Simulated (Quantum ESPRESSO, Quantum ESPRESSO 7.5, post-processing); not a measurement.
# 1T-HfS2, 1 layer: parallel layout and speed

Wanted: time, iterations and memory of 1T-HfS2, 1 layer by layout of ranks, pools and threads.

Main program and level: Quantum ESPRESSO 7.5; plane-wave DFT, PBE, GBRV ultrasoft pseudopotentials.

Report form: the programs' logs are mostly left out.

### 1. The starting structure

The cell holds 3 atoms: 2 S and 1 Hf. Cell: a = 3.640 Å, b = 3.640 Å, c = 20.212 Å, α = 90.0°, β = 90.0°, γ = 120.0°. It derives from HfS2. Vacuum lies along c.

### 2. SCF with pw.x: 4 ranks, 4 pools, 1 thread a rank

The first run is the reference of the series.

Input file c0.in:

```
&control
  prefix = 'c0'
  outdir = './out'
  pseudo_dir = './pseudo'
  calculation = 'scf'
  tprnfor = .true.
/
&system
  ibrav = 0
  nat = 3
  ntyp = 2
  ecutwfc = 40
  ecutrho = 200
  occupations = 'smearing'
  smearing = 'fd'
  degauss = 0.004
  assume_isolated = 'esm'
  esm_bc = 'bc1'
/
&electrons
  conv_thr = 1e-07
  mixing_beta = 0.4
  electron_maxstep = 120
  mixing_mode = 'local-TF'
/
ATOMIC_SPECIES
  S   32.0600  s_pbe_v1.4.uspp.F.UPF
  Hf  178.4900  hf_pbe_v1.uspp.F.UPF
CELL_PARAMETERS angstrom
  3.64000000000000 0.00000000000000 0.00000000000000
  -1.82000000000000 3.15233246977536 0.00000000000000
  0.00000000000000 0.00000000000000 20.21215919074174
ATOMIC_POSITIONS crystal
  S   0.666666666667 0.333333333333 -0.079461060059
  Hf  0.000000000000 0.000000000000 0.000000000000
  S   0.333333333333 0.666666666667 0.079461060059
K_POINTS automatic
  6 6 1 0 0 0
```

On the command line:

```console
$ OMP_NUM_THREADS=1 mpirun -n 4 pw.x -nk 4 -in c0.in > c0.out
```

It took 50 s on 4 MPI ranks of Intel Xeon Platinum 8375C at 2.90GHz (Ice Lake), shared host; peak memory 0.63 GiB.

Read from the output:

| Quantity | Value |
| --- | --- |
| free energy | -2823.0403 eV |
| Fermi energy | -5.868 eV |
| valence top, on the run's zero | -6.278 eV |
| conduction bottom, on the run's zero | -5.434 eV |
| gap by band count | 0.8433 eV |
| vacuum line at the lower end of the cell, over the valence top | 6.278 eV |
| vacuum line at the upper end of the cell, over the valence top | 6.278 eV |

Electrostatic potential energy of an electron; zero at the highest filled level of the SCF mesh. Potential energy, planar mean against z:

z (Å), potential energy, planar mean (eV) and a bar from the least value:
```
      -10       6.28 ##############################
       -9       6.28 ##############################
       -8       6.28 ##############################
       -7       6.28 ##############################
       -6       6.28 ##############################
       -5       6.28 ##############################
       -4       6.26 ##############################
       -3       5.81 #############################
       -2      -3.51 ####
       -1      -4.04 ###
        0      -5.16 
        1      -4.04 ###
        2      -3.51 ####
        3       5.81 #############################
        4       6.26 ##############################
        5       6.28 ##############################
        6       6.28 ##############################
        7       6.28 ##############################
        8       6.28 ##############################
        9       6.28 ##############################
```

The program's own clock; routines nest. Time by routine:

| routine | wall time (s) | calls |
| --- | --- | --- |
| PWSCF | 48.84 | 1 |
| electrons | 44.29 | 1 |
| mix_rho | 13.61 | 23 |
| c_bands | 11.04 | 23 |
| sum_band | 9.17 | 23 |
| cegterg | 8.64 | 46 |
| newd | 8.47 | 24 |
| h_psi | 6.93 | 279 |
| vloc_psi | 5.91 | 279 |
| ffts | 5.56 | 2753 |
| fftw | 5.52 | 5302 |
| init_run | 3.24 | 1 |
| v_of_rho | 2.42 | 24 |
| fft | 1.5 | 321 |

The vacuum levels are read from the outermost 0.7 Å of the cell on either side.

The run needed 23 iterations to bring the estimated error under 1e-07 Ry; the largest force on any atom, held or free, is 1.72 eV/Å, so this geometry is far from relaxed and its levels are not those of the real material.

Inside the slab this potential holds the local part of the pseudopotentials, which can be repulsive at the nuclei; only its value in the vacuum has a meaning of its own.

### 3. Self-consistent run: 4 ranks, 2 pools, 1 thread a rank

c1.in is the input of step 2 with these lines changed:

```diff
@@ -1,3 +1,3 @@
 &control
-  prefix = 'c0'
+  prefix = 'c1'
   outdir = './out'
```

On the command line:

```console
$ OMP_NUM_THREADS=1 mpirun -n 4 pw.x -nk 2 -in c1.in > c1.out
```

The job ended after 59 s (4 MPI ranks; peak memory 0.75 GiB).

This step gave:

- Fermi energy: -5.867 eV
- valence top, on the run's zero: -6.277 eV
- conduction bottom, on the run's zero: -5.433 eV
- gap by band count: 0.8436 eV
- vacuum line at the lower end of the cell, over the valence top: 6.277 eV
- vacuum line at the upper end of the cell, over the valence top: 6.277 eV

The program's own clock; routines nest. Time by routine:

| routine | wall time (s) | calls |
| --- | --- | --- |
| PWSCF | 58.02 | 1 |
| electrons | 55.31 | 1 |
| c_bands | 19.99 | 27 |
| cegterg | 16.67 | 108 |
| h_psi | 13.88 | 691 |
| vloc_psi | 12.21 | 691 |
| fftw | 12.19 | 12746 |
| sum_band | 11.91 | 27 |
| mix_rho | 11.45 | 27 |
| newd | 10.43 | 28 |
| ffts | 5.22 | 3241 |
| v_of_rho | 1.78 | 28 |
| init_run | 1.7 | 1 |
| calbec | 1.17 | 815 |

Counted from each run's own zero (the valence top), the vacuum level differs from the first run's by -1 meV.

### 4. Self-consistent run: 4 ranks, 1 pool, 1 thread a rank

c2.in is the input of step 3 with these lines changed:

```diff
@@ -1,3 +1,3 @@
 &control
-  prefix = 'c1'
+  prefix = 'c2'
   outdir = './out'
```

On the command line:

```console
$ OMP_NUM_THREADS=1 mpirun -n 4 pw.x -nk 1 -in c2.in > c2.out
```

The job ended after 51 s (4 MPI ranks; peak memory 0.72 GiB; 3.4 min of CPU time).

Numbers from this step:

| Property | Result |
| --- | --- |
| Fermi energy | -5.869 eV |
| valence top, on the run's zero | -6.278 eV |
| conduction bottom, on the run's zero | -5.436 eV |
| gap by band count | 0.8427 eV |
| vacuum line at the lower end of the cell, over the valence top | 6.278 eV |
| vacuum line at the upper end of the cell, over the valence top | 6.278 eV |

The program's own clock; routines nest. Time by routine:

| routine | wall time (s) | calls |
| --- | --- | --- |
| PWSCF | 50.76 | 1 |
| electrons | 48.26 | 1 |
| c_bands | 17.52 | 32 |
| cegterg | 16.27 | 224 |
| h_psi | 13.34 | 1203 |
| sum_band | 12.97 | 32 |
| fftw | 12.48 | 24376 |
| vloc_psi | 11.66 | 1203 |
| newd | 10.65 | 33 |
| mix_rho | 6.43 | 32 |
| ffts | 3.04 | 3878 |
| init_run | 1.71 | 1 |
| calbec | 1.32 | 1455 |
| h_psi:calbec | 1.01 | 1203 |

Counted from each run's own zero (the valence top), the vacuum level differs from the first run's by +1 meV.

### 5. Self-consistent run: 2 ranks, 2 pools, 2 threads a rank

c3.in is the input of step 4 with these lines changed:

```diff
@@ -1,3 +1,3 @@
 &control
-  prefix = 'c2'
+  prefix = 'c3'
   outdir = './out'
```

On the command line:

```console
$ OMP_NUM_THREADS=2 mpirun -n 2 pw.x -nk 2 -in c3.in > c3.out
```

Run time: 79 s. Hardware: 2 MPI ranks; peak memory 0.66 GiB.

Read from the output:

| Quantity | Value |
| --- | --- |
| Fermi energy | -5.871 eV |
| valence top, on the run's zero | -6.281 eV |
| conduction bottom, on the run's zero | -5.437 eV |
| gap by band count | 0.8448 eV |
| vacuum line at the lower end of the cell, over the valence top | 6.281 eV |
| vacuum line at the upper end of the cell, over the valence top | 6.281 eV |

The program's own clock; routines nest. Time by routine:

| routine | wall time (s) | calls |
| --- | --- | --- |
| PWSCF | 78.78 | 1 |
| electrons | 72.88 | 1 |
| c_bands | 34.63 | 22 |
| cegterg | 31.21 | 88 |
| h_psi | 29.86 | 565 |
| fftw | 29.48 | 10446 |
| vloc_psi | 28.45 | 565 |
| sum_band | 16.35 | 22 |
| newd | 11.58 | 23 |
| mix_rho | 8.91 | 22 |
| init_run | 4.77 | 1 |
| ffts | 4.42 | 2628 |
| v_of_rho | 1.9 | 23 |
| hinit0 | 1.69 | 1 |

Counted from each run's own zero (the valence top), the vacuum level differs from the first run's by +4 meV.

### 6. Self-consistent run: 2 ranks, 1 pool, 2 threads a rank

c4.in is the input of step 5 with these lines changed:

```diff
@@ -1,3 +1,3 @@
 &control
-  prefix = 'c3'
+  prefix = 'c4'
   outdir = './out'
```

On the command line:

```console
$ OMP_NUM_THREADS=2 mpirun -n 2 pw.x -nk 1 -in c4.in > c4.out
```

Run time: 74 s. Hardware: 2 MPI ranks; peak memory 0.6 GiB; 3.1 min of CPU time.

Numbers from this step:

- gap by band count: 0.8438 eV

The program's own clock; routines nest. Time by routine:

| routine | wall time (s) | calls |
| --- | --- | --- |
| PWSCF | 72.89 | 1 |
| electrons | 69.8 | 1 |
| c_bands | 24.27 | 32 |
| cegterg | 21.95 | 224 |
| sum_band | 20.04 | 32 |
| h_psi | 18.65 | 1216 |
| fftw | 16.78 | 24252 |
| vloc_psi | 16.76 | 1216 |
| newd | 16.38 | 33 |
| mix_rho | 7.99 | 32 |
| ffts | 3.89 | 3814 |
| init_run | 2.14 | 1 |
| v_of_rho | 1.55 | 33 |
| calbec | 1.45 | 1468 |

Counted from each run's own zero (the valence top), the vacuum level differs from the first run's by +3 meV.

### 7. SCF with pw.x: 1 rank, 1 pool, 4 threads a rank

c5.in is the input of step 6 with these lines changed:

```diff
@@ -1,3 +1,3 @@
 &control
-  prefix = 'c4'
+  prefix = 'c5'
   outdir = './out'
```

On the command line:

```console
$ OMP_NUM_THREADS=4 pw.x -nk 1 -in c5.in > c5.out
```

Run time: 2.5 min. Hardware: 1 MPI rank; peak memory 0.54 GiB.

Numbers from this step:

- Fermi energy: -5.869 eV
- valence top, on the run's zero: -6.279 eV
- conduction bottom, on the run's zero: -5.436 eV
- gap by band count: 0.8436 eV
- vacuum line at the lower end of the cell, over the valence top: 6.279 eV
- vacuum line at the upper end of the cell, over the valence top: 6.279 eV

The program's own clock; routines nest. Time by routine:

| routine | wall time (s) | calls |
| --- | --- | --- |
| PWSCF | 151.5 | 1 |
| electrons | 143.6 | 1 |
| c_bands | 69.84 | 27 |
| cegterg | 65.77 | 189 |
| fftw | 64.07 | 21344 |
| h_psi | 63.36 | 1133 |
| vloc_psi | 61.39 | 1133 |
| sum_band | 36.98 | 27 |
| newd | 26.99 | 28 |
| mix_rho | 8.66 | 27 |
| init_run | 6.2 | 1 |
| ffts | 4.22 | 3253 |
| init_us_2 | 2.36 | 392 |
| v_of_rho | 2.14 | 28 |

Counted from each run's own zero (the valence top), the vacuum level differs from the first run's by +2 meV.

### 8. Ground state: 2 ranks, 2 pools, 1 thread a rank

c6.in is the input of step 7 with these lines changed:

```diff
@@ -1,3 +1,3 @@
 &control
-  prefix = 'c5'
+  prefix = 'c6'
   outdir = './out'
```

On the command line:

```console
$ OMP_NUM_THREADS=1 mpirun -n 2 pw.x -nk 2 -in c6.in > c6.out
```

Wall time 82 s (2 MPI ranks); peak memory 0.46 GiB.

Numbers from this step:

```
Fermi energy                                                   : -5.867 eV
valence top, on the run's zero                                 : -6.277 eV
conduction bottom, on the run's zero                           : -5.434 eV
vacuum line at the lower end of the cell, over the valence top : 6.277 eV
vacuum line at the upper end of the cell, over the valence top : 6.277 eV
```

The program's own clock; routines nest. Time by routine:

| routine | wall time (s) | calls |
| --- | --- | --- |
| PWSCF | 81.37 | 1 |
| electrons | 76.11 | 1 |
| c_bands | 24.11 | 26 |
| cegterg | 20.56 | 104 |
| sum_band | 17.47 | 26 |
| mix_rho | 16.65 | 26 |
| h_psi | 16.24 | 732 |
| newd | 15.52 | 27 |
| vloc_psi | 13.7 | 732 |
| fftw | 12.61 | 12380 |
| ffts | 6.92 | 3120 |
| init_run | 3.73 | 1 |
| v_of_rho | 2.8 | 27 |
| fft | 1.91 | 360 |

Counted from each run's own zero (the valence top), the vacuum level differs from the first run's by -0 meV.

### 9. Self-consistent run: 1 rank, 1 pool, 1 thread a rank

c7.in is the input of step 8 with these lines changed:

```diff
@@ -1,3 +1,3 @@
 &control
-  prefix = 'c6'
+  prefix = 'c7'
   outdir = './out'
```

On the command line:

```console
$ OMP_NUM_THREADS=1 pw.x -nk 1 -in c7.in > c7.out
```

It took 2.7 min on 1 MPI rank; peak memory 0.54 GiB.

Numbers from this step:

| Item | Value |
| --- | --- |
| gap by band count | 0.8433 eV |

The program's own clock; routines nest. Time by routine:

| routine | wall time (s) | calls |
| --- | --- | --- |
| PWSCF | 158.9 | 1 |
| electrons | 153 | 1 |
| sum_band | 45.29 | 33 |
| c_bands | 43.87 | 33 |
| cegterg | 39.4 | 231 |
| newd | 38.72 | 34 |
| h_psi | 30.65 | 1339 |
| vloc_psi | 25.69 | 1339 |
| fftw | 23.77 | 25726 |
| mix_rho | 22.71 | 33 |
| ffts | 7.64 | 3955 |
| init_run | 3.91 | 1 |
| v_of_rho | 3.36 | 34 |
| calbec | 3.24 | 1598 |

Counted from each run's own zero (the valence top), the vacuum level differs from the first run's by -0 meV.

### 10. The series side by side

All levels:

| level | vacuum level over the valence top (eV) | its change from the first (meV) | energy from the first (meV an atom) | SCF iterations | wall time (s) | peak memory (GiB) | CPU time (s) |
| --- | --- | --- | --- | --- | --- | --- | --- |
| 4 ranks, 4 pools, 1 thread a rank | 6.278 | 0 | 0 | 23 | 49.64 | 0.63 | 197.4 |
| 4 ranks, 2 pools, 1 thread a rank | 6.277 | -1.05 | -7.26e-4 | 27 | 58.76 | 0.75 | 234 |
| 4 ranks, 1 pool, 1 thread a rank | 6.278 | 0.91 | -7.48e-4 | 32 | 51.46 | 0.72 | 204.9 |
| 2 ranks, 2 pools, 2 threads a rank | 6.281 | 3.707 | 0.003243 | 22 | 79.48 | 0.66 | 184.4 |
| 2 ranks, 1 pool, 2 threads a rank | 6.281 | 3.45 | -9.30e-4 | 32 | 73.6 | 0.6 | 185.7 |
| 1 rank, 1 pool, 4 threads a rank | 6.279 | 1.837 | -9.75e-4 | 27 | 152.1 | 0.54 | 249.4 |
| 2 ranks, 2 pools, 1 thread a rank | 6.277 | -0.15 | -2.27e-4 | 26 | 82.13 | 0.46 | 163.8 |
| 1 rank, 1 pool, 1 thread a rank | 6.277 | -0.29 | -9.98e-4 | 33 | 159.6 | 0.54 | 159.4 |

### 11. Worked from the printed numbers

Efficiency = (t₁ n₁)/(t₂ n₂) an iteration = (159.6/33 × 1) / (51.5/32 × 4) = 0.75.

### 12. Outcome

```
fastest                            : 4 ranks, 4 pools, 1 thread a rank: 50 s, 23 iterations
slowest that converged             : 1 rank, 1 pool, 1 thread a rank: 2.7 min, 33 iterations
largest change of the vacuum level : 4 meV
```

What this shows: The fastest choice is 4 ranks, 4 pools, 1 thread a rank: 50 s, 23 iterations. From 1 to 4 cores the time an iteration falls from 4.8 to 1.6 s, a parallel efficiency of 75 % by this measure and of 78 % in wall time; iterations differ in number and cost. On all 4 cores the layouts span 1.6 s (4 ranks, 1 pool, 1 thread a rank) to 5.6 s an iteration (1 rank, 1 pool, 4 threads a rank), and 0.54 to 0.75 GiB. Some layouts with several threads a rank ran hardly faster than one core, or slower; the cause (binding, or neighbours on the host) was not examined. The vacuum level differs by up to 5 meV between layouts, the slack that the SCF threshold leaves. Iteration counts run from 22 to 33 with the layout alone. The times come from a shared host and are rough. Peak memory is sampled during the run and can miss the peak. The geometry is as built, not relaxed.

[Logs are printed without paths, hosts, clocks, repeated set-up lines and the standing remarks that a program may print on its own settings, such as how far it seeks lower states.]

[Hosts, paths, dates, database ids (printed as entryN), source tags and the programs' standing remarks are cut or masked in the printed files.]

[Maps of the electrostatic potential energy from the unnamed code leave out the sawtooth potential of an applied field or a dipole correction, so their vacuum need not be flat; planar profiles and work functions include it.]
